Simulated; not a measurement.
## Stack of Al2S2 under alpha-Ga2S3 ferroelectric layer, shifted by two thirds of the diagonal in a perpendicular field

Wanted: the out-of-plane response of the stack of Al2S2 under alpha-Ga2S3 ferroelectric layer, shifted by two thirds of the diagonal. A positive field points along +c.

Method: plane-wave DFT, PBE-D3(BJ), built-in PAW.

This is a report of a sequence of runs, with most program output left out.

## Step 1: Set-up

The cell holds 9 atoms: 5 S, 2 Al and 2 Ga. Its edges and angles: a = 3.611 Å, b = 3.611 Å, c = 58.214 Å, α = 90.0°, β = 90.0°, γ = 120.0°. Regions: layer 1: Al2S2, 4 atoms (2 S and 2 Al); layer 2: alpha-Ga2S3 ferroelectric layer, 5 atoms (3 S and 2 Ga). Vacuum lies along c.

## Step 2: Relaxing the slab

The starting cell is a guess, so the in-plane lattice and the atoms are relaxed first, with the slab cut off from its images along the normal.

Contents of input.yaml:

```yaml
crystal:
  lattice:
    - [3.6112, 0.0, 0.0]
    - [-1.8056, 3.1273909381, 0.0]
    - [0.0, 0.0, 58.2143468727]
  atoms:
    - { symbol: S, position: [0.3333333333, 0.6666666667, 0.3830670822] }
    - { symbol: Al, position: [0.0, 0.0, 0.4001596161] }
    - { symbol: Al, position: [0.0, 0.0, 0.4417301245] }
    - { symbol: S, position: [0.3333333333, 0.6666666667, 0.4588226584] }
    - { symbol: S, position: [0.6666666667, 0.3333333333, 0.5103563465] }
    - { symbol: Ga, position: [0.0, 0.0, 0.5297245037] }
    - { symbol: S, position: [0.0, 0.0, 0.5687183278] }
    - { symbol: Ga, position: [0.3333333333, 0.6666666667, 0.5954605477] }
    - { symbol: S, position: [0.6666666667, 0.3333333333, 0.6169329178] }
  periodic: [true, true, false]
kpoints:
  mp_grid: { grid: [12, 12, 1] }
hamiltonian:
  xc: pbe
  dispersion: d3bj
scf:
  occupations: { method: fermi_dirac, width: 0.05 }
  convergence: { dr2_threshold: 1.0e-09 }
relax:
  f_tol: 0.004
  max_steps: 90
  cell: {}
output:
  write_potential: true
  write_density: true
  volumetric_format: npy
```

Started as:

```bash
$ dft run input.yaml --threads 4 --pin off --max-ram 6144MiB --backend cpu --events-out ev --progress --plain --runs-dir out
```

Run time: 1.9 min. Hardware: 4 threads of Arm Neoverse V1, shared host; peak memory 1.1 GiB.

Relaxation path:

```csv
step,energy less that of the first step (eV),largest force component (eV/Å),volume (Å³)
1,0.0000,0.9646,657.45
2,-0.2059,0.5631,654.63
3,-0.2269,0.1290,645.53
4,-0.2296,0.0295,646.36
5,-0.2299,0.0162,646.23
6,-0.2299,0.0029,645.97
7*,-0.2294,0.0029,645.97
```

Relaxation steps marked * repeat the geometry before them on a plane-wave basis chosen anew for their cell, so energy and pressure can jump there.

The run keeps the 6 symmetry operations that it works with, so distortions that break them were not tested.

```csv
cell as run,before,after,change
a (Å),3.611,3.580,-0.9 %
b (Å),3.611,3.580,-0.9 %
```

The atoms that moved most (Å, along periodic axes as changes of fractional coordinates times the final cell, across vacuum about the mean position):

```csv
atom,dx,dy,dz,length
S1,0.000,0.000,-0.214,0.214
S5,0.000,0.000,0.172,0.172
Al2,0.000,0.000,-0.149,0.149
Ga6,0.000,0.000,0.114,0.114
S9,0.000,0.000,-0.068,0.068
S4,0.000,0.000,0.067,0.067
S7,0.000,0.000,0.045,0.045
Ga8,0.000,0.000,0.027,0.027
```

The lattice constant a goes from 3.611 to 3.580 Å.

## Step 3: Atoms held, field 0, start network

A sawtooth potential applies the field, turning back in the middle of the vacuum. With the dipole correction the typed value is the field outside the slab. The induced dipole is small, so the SCF threshold is tight.

The cell differs from the one that the last finished run ended in (c 58.214 → 31.760 Å).

Contents of input.yaml:

```yaml
crystal:
  lattice:
    - [3.5795170601, 0.0, 0.0]
    - [-1.7897585301, 3.0999527073, 0.0]
    - [0.0, 0.0, 31.7603629838]
  atoms:
    - { symbol: S, position: [0.3333333333, 0.6666666667, 0.2833720762] }
    - { symbol: Al, position: [0.0, 0.0, 0.3167395682] }
    - { symbol: Al, position: [0.0, 0.0, 0.397805367] }
    - { symbol: S, position: [0.3333333333, 0.6666666667, 0.4310576984] }
    - { symbol: S, position: [0.6666666667, 0.3333333333, 0.5288321929] }
    - { symbol: Ga, position: [0.0, 0.0, 0.5624850434] }
    - { symbol: S, position: [0.0, 0.0, 0.6317834262] }
    - { symbol: Ga, position: [0.3333333333, 0.6666666667, 0.6802378309] }
    - { symbol: S, position: [0.6666666667, 0.3333333333, 0.7166279238] }
kpoints:
  mp_grid: { grid: [18, 18, 1] }
  band_path:
    path: [[0, 0, 0], [0.5, 0, 0], [0.33333333, 0.33333333, 0], [0, 0, 0]]
    npoints: 16
hamiltonian:
  xc: pbe
  dispersion: d3bj
scf:
  occupations: { method: fermi_dirac, width: 0.02585 }
  convergence: { dr2_threshold: 1.0e-10 }
efield:
  axis: 3
  dipole_correction: true
  ramp_position: 0.97
  ramp_width: 0.06
  amplitude: 0
output:
  dos: { projected: true, e_range: [-6, 5] }
  bader: true
  write_potential: true
  write_density: true
  volumetric_format: npy
  elf: true
```

The job ended after 52 s (4 threads; peak memory 0.95 GiB; 3.4 min of CPU time).

Numbers from this step:

| Quantity | Value |
| --- | --- |
| gap on the k-mesh | 1.102 eV |
| dipole along the normal | -0.09140 e·Å |
| gap along the path | 1.099 eV |
| smallest direct gap along the path | 1.397 eV |
| step between the vacuum levels | 1.490 eV |
| ionisation energy, upper face | 6.754 eV |
| electron affinity, upper face | 5.655 eV |
| ionisation energy, lower face | 5.264 eV |
| gap, the smaller of path and mesh | 1.099 eV |

Running mean over a fixed 2.8 Å (it still follows the layers) of the planar mean; the ramp of the sawtooth is left out. Electron's electrostatic potential energy less the Fermi level against z:

```csv
z (Å),electron's electrostatic potential energy less the Fermi level (eV)
3.5,4.70
4.0,4.70
4.5,4.70
5.0,4.70
5.5,4.69
6.0,4.67
6.5,4.54
7.0,3.94
7.5,2.23
8.0,-0.127
8.5,-2.34
9.0,-4.00
9.5,-5.06
10.0,-4.69
10.5,-3.39
11.0,-2.37
11.5,-2.20
12.0,-2.95
12.5,-4.22
13.0,-5.13
13.5,-4.56
14.0,-3.10
14.5,-1.38
15.0,0.0389
15.5,0.0278
16.0,-1.40
16.5,-3.29
17.0,-4.88
17.5,-5.40
18.0,-4.47
18.5,-3.55
19.0,-2.84
19.5,-2.33
20.0,-2.37
20.5,-3.43
21.0,-4.59
21.5,-4.96
22.0,-4.65
22.5,-3.53
23.0,-1.73
23.5,0.328
24.0,2.65
24.5,4.68
25.0,5.85
25.5,6.12
26.0,6.18
26.5,6.19
27.0,6.19
27.5,6.19
28.0,6.19
28.5,6.19
```

The density of states has structure finer than the step of the table below, so its rows give means over 0.2 eV, whole bins alone (the curve runs from -6 to 2.52 eV). Peaks (eV: height): -4.84: 12.6, -4.62: 12.2, -4.04: 10.1, -3.46: 9.71, -3.24: 10.9, -1.51: 22.8, -1.09: 11.3.

The density of states by energy, zero at the Fermi level of the run, which the smearing sets inside the gap; means over each step:

```csv
energy (eV),density of states (states/eV a cell)
-5.8,1.13
-5.6,1.42
-5.4,1.95
-5.2,2.07
-5.0,5.66
-4.8,8.14
-4.6,6.35
-4.4,5.19
-4.2,6.61
-4.0,7.78
-3.8,7.01
-3.6,7.56
-3.4,7.02
-3.2,6.16
-3.0,6.11
-2.8,4.61
-2.6,3.47
-2.4,2.76
-2.2,4.30
-2.0,4.36
-1.8,3.78
-1.6,6.78
-1.4,5.45
-1.2,3.29
-1.0,4.58
-0.8,2.66
-0.6,1.41
-0.4,0
-0.2,0
0.0,0
0.2,0
0.4,0
0.6,0.660
0.8,2.14
1.0,1.56
1.2,1.12
1.4,1.74
1.6,1.82
1.8,2.78
2.0,4.56
2.2,4.62
2.4,4.15
```

Projected DOS per atom over height of the atomic layer and energy from the Fermi level. Layers: S Al Al S S Ga S Ga S from below.

Ten even steps from '_' (0.00 states/eV) to '@' (2.33 states/eV), each cell a mean:
```
__....__::==......
__....__::==..::..
__________..__..__
__....____________
....::..__________
__________________
__________________
__________________
____________++__==
____________**__##
::....::..__==__@@
..::::..____--__==
__....__..__--..--
..____..==__==..--
==____++**..::..::
%%....##**......::
%%....##==..::....
++....====..--..::
==....====::--....
--....==--..::....
..____....________
__________________
```
Columns: height of the atomic layer (Å) from 9 to 22.8 (not evenly spaced); rows upwards: energy from the Fermi level (eV) from -5.96 to 2.5.

Electronic bands along the path, in eV, zero at the Fermi level of the run, which the smearing sets inside the gap:

```csv
point,band 28,band 29,band 30,band 31,band 32,band 33,band 34,band 35
Γ,-0.87,-0.87,-0.75,-0.75,1.30,2.09,2.62,2.70
halfway,-2.02,-1.53,-1.45,-0.64,1.82,1.98,2.61,2.76
M,-2.66,-2.27,-1.48,-0.86,0.54,1.23,1.67,1.99
halfway,-3.01,-2.20,-1.94,-1.10,0.87,1.88,2.28,2.94
K,-3.14,-2.56,-2.18,-1.05,0.67,1.88,2.55,2.99
halfway,-1.79,-1.53,-1.43,-1.18,2.12,2.42,2.96,3.49
Γ,-0.87,-0.87,-0.75,-0.75,1.30,2.09,2.62,2.70
```

Electrostatic potential energy in the ca plane at fractional y = 1.000, with atoms of Al and Ga and S within 0.2 Å of it. With pseudopotentials it is smooth inside the atoms' cores, unlike the true potential.

Ten even steps from '0' (-24 eV) to '9' (6 eV), each cell a mean:
```
32542674254257899998850000350000388999999999
53224776322478999998873112674113788889999999
76667888766778899998877667888778877888899999
77888888887777899998777888899998876777789999
77888998888767899998767888999998766667789999
77778888777777899998777778899888877777899999
65346887534678899998875335787546788888999999
42323675222268899998861001462000588899999999
23652573365257899998740000240000278999999999
```
Columns run along c (16.0 Å, from fractional 0.29 to 0.80 of the cell; values clipped at the 3rd and 97th percentile), rows up along a (3.6 Å). Atoms in or near the plane, at fractional coordinates: Al at (0.32, 0.00), Al at (0.40, 0.00), Ga at (0.56, 0.00), S at (0.63, 0.00).

ELF in the ca plane at fractional y = 1.000, with atoms of Al and Ga and S within 0.2 Å of it. It is the smooth field of the valence electrons, not physical close to the nuclei.

Ten even steps from '0' (0.00 × 1e-1) to '9' (9.92 × 1e-1), each cell a mean:
```
00000000000000000000121003999600021000000112
00000000000000000012355324899622554210001232
00000000000000000235677643565435776530013565
00000000000000002467777632111135777751025777
00000000000000012467777631000125677751026777
00000000000000001356777642233235777641015666
00000000000000000123567534787535665420002344
00000000000000000001233104999610232100000122
00000000000000000000110113999612011000000012
```
Columns run along c (16.0 Å, from fractional 0.05 to 0.55 of the cell), rows up along a (3.6 Å). Atoms in or near the plane, at fractional coordinates: Al at (0.32, 0.00), Al at (0.40, 0.00).

Valence density in the ca plane at fractional y = 1.000, with atoms of Al and Ga and S within 0.2 Å of it. It is the smooth field of the valence electrons, not physical close to the nuclei.

Ten steps, logarithmic in the rise over the least value, from '0' (0 e/Å³) to '9' (32 e/Å³), each cell a mean:
```
00001111000000000000013785223223210000000000
11001111000110000000012332112232110000000000
11100000001111000000111110001111101111000000
11000000001111000001111100000000011111100000
11000000001111100001111100000000011122110000
11100000001111000000111100000011011111100000
11100000001110000000011111111222100000000000
00001111000000000000012553122333210000000000
00001111000000000000014996223212210000000000
```
Columns run along c (16.0 Å, from fractional 0.29 to 0.80 of the cell), rows up along a (3.6 Å). Atoms in or near the plane, at fractional coordinates: Al at (0.32, 0.00), Al at (0.40, 0.00), Ga at (0.56, 0.00), S at (0.63, 0.00).

The gap is 1.10 eV, with the valence edge 6.75 eV and the conduction edge 5.65 eV under the upper vacuum level.

## Step 4: Single point, field 0.03 V/Å

Edit input.yaml of step 3 so:

```diff
@@ -31,6 +31,4 @@
   ramp_width: 0.06
-  amplitude: 0
+  amplitude: 0.03
 output:
-  dos: { projected: true, e_range: [-6, 5] }
-  bader: true
   write_potential: true
@@ -38,2 +36 @@
   volumetric_format: npy
-  elf: true
```

It took 31 s on 4 threads; peak memory 0.93 GiB; 2.1 min of CPU time.

The dipole is -0.0661 e·Å, 0.0253 e·Å from its value without field, and the gap 1.049 eV.

## Step 5: Atoms held, field -0.03 V/Å

Edit input.yaml of step 4 so:

```diff
@@ -31,3 +31,3 @@
   ramp_width: 0.06
-  amplitude: 0.03
+  amplitude: -0.03
 output:
```

Elapsed: 32 s, on 4 threads; peak memory 0.92 GiB; 2.1 min of CPU time.

The dipole is -0.117 e·Å, -0.0253 e·Å from its value without field, and the gap 1.149 eV.

## Step 6: Atoms held, field 0.15 V/Å

Edit input.yaml of step 5 so:

```diff
@@ -29,5 +29,5 @@
   dipole_correction: true
-  ramp_position: 0.97
-  ramp_width: 0.06
-  amplitude: -0.03
+  ramp_position: 0.9606
+  ramp_width: 0.0787
+  amplitude: 0.15
 output:
```

Run time: 33 s. Hardware: 4 threads; peak memory 0.93 GiB; 2.2 min of CPU time.

The dipole is 0.0353 e·Å, 0.127 e·Å from its value without field, and the gap 0.850 eV.

## Step 7: Single point, field 0.25 V/Å

Edit input.yaml of step 6 so:

```diff
@@ -31,3 +31,3 @@
   ramp_width: 0.0787
-  amplitude: 0.15
+  amplitude: 0.25
 output:
```

Elapsed: 34 s, on 4 threads; peak memory 0.92 GiB; 2.2 min of CPU time.

The dipole is 0.120 e·Å, 0.211 e·Å from its value without field, and the gap 0.684 eV.

## Step 8: Single point, field -0.25 V/Å

Edit input.yaml of step 7 so:

```diff
@@ -31,4 +31,6 @@
   ramp_width: 0.0787
-  amplitude: 0.25
+  amplitude: -0.25
 output:
+  dos: { projected: true, e_range: [-6, 5] }
+  bader: true
   write_potential: true
@@ -36 +38,2 @@
   volumetric_format: npy
+  elf: true
```

The job ended after 56 s (4 threads; peak memory 0.95 GiB).

The dipole is -0.302 e·Å, -0.211 e·Å from its value without field, and the gap 1.507 eV.

## Step 9: Response, atoms held

This step: plane-wave DFT, PBE-D3(BJ), built-in PAW; response to a field along the normal, atoms held.

The dipoles give the slope, and the difference of two potentials shows where the field is screened.

This step gave:

```
equivalent conductor thickness p/(ε₀AE) : 13.76 Å
distance between the outer atoms        : 13.76 Å
```

The dipole of the cell by applied field:

```csv
applied field (V/Å),dipole of the cell (e·Å)
-0.250,-0.302
-0.030,-0.117
0.000,-0.0914
0.030,-0.0661
0.150,0.0353
0.250,0.120
```

Local field over the applied field, running mean. From the potentials at -0.03 and 0.03 V/Å; running mean over 2.5 Å. Table of local field over applied field by z:

z (Å), local field over applied field and a bar:
```
      4.5      0.999 ##############################
      5.0      0.997 ##############################
      5.5      0.990 ##############################
      6.0      0.972 #############################
      6.5      0.925 ############################
      7.0      0.825 ########################
      7.5      0.669 ###################
      8.0      0.492 ##############
      8.5      0.320 ########
      9.0      0.192 ####
      9.5      0.134 ##
     10.0      0.118 ##
     10.5      0.123 ##
     11.0      0.149 ###
     11.5      0.157 ###
     12.0      0.129 ##
     12.5      0.114 ##
     13.0      0.120 ##
     13.5      0.152 ###
     14.0      0.227 #####
     14.5      0.323 ########
     15.0      0.381 ##########
     15.5      0.383 ##########
     16.0      0.326 ########
     16.5      0.228 #####
     17.0      0.150 ###
     17.5      0.121 ##
     18.0      0.114 ##
     18.5      0.115 ##
     19.0      0.106 #
     19.5      0.079 
     20.0      0.066 
     20.5      0.068 
     21.0      0.065 
     21.5      0.074 
     22.0      0.099 #
     22.5      0.143 ##
     23.0      0.248 ######
     23.5      0.410 ###########
     24.0      0.589 #################
     24.5      0.758 ######################
     25.0      0.887 ##########################
     25.5      0.956 #############################
     26.0      0.985 ##############################
     26.5      0.995 ##############################
     27.0      0.999 ##############################
```

(Part 1 of 2 ends here.)

[Logs are printed without paths, hosts, clocks, repeated set-up lines and the standing remarks that a program may print on its own settings, such as how far it seeks lower states.]

[Hosts, paths, dates, database ids (printed as entryN), source tags and the programs' standing remarks are cut or masked in the printed files.]

[Maps of the electrostatic potential energy from the program leave out the sawtooth potential of an applied field or a dipole correction, so their vacuum need not be flat; planar profiles and work functions include it.]
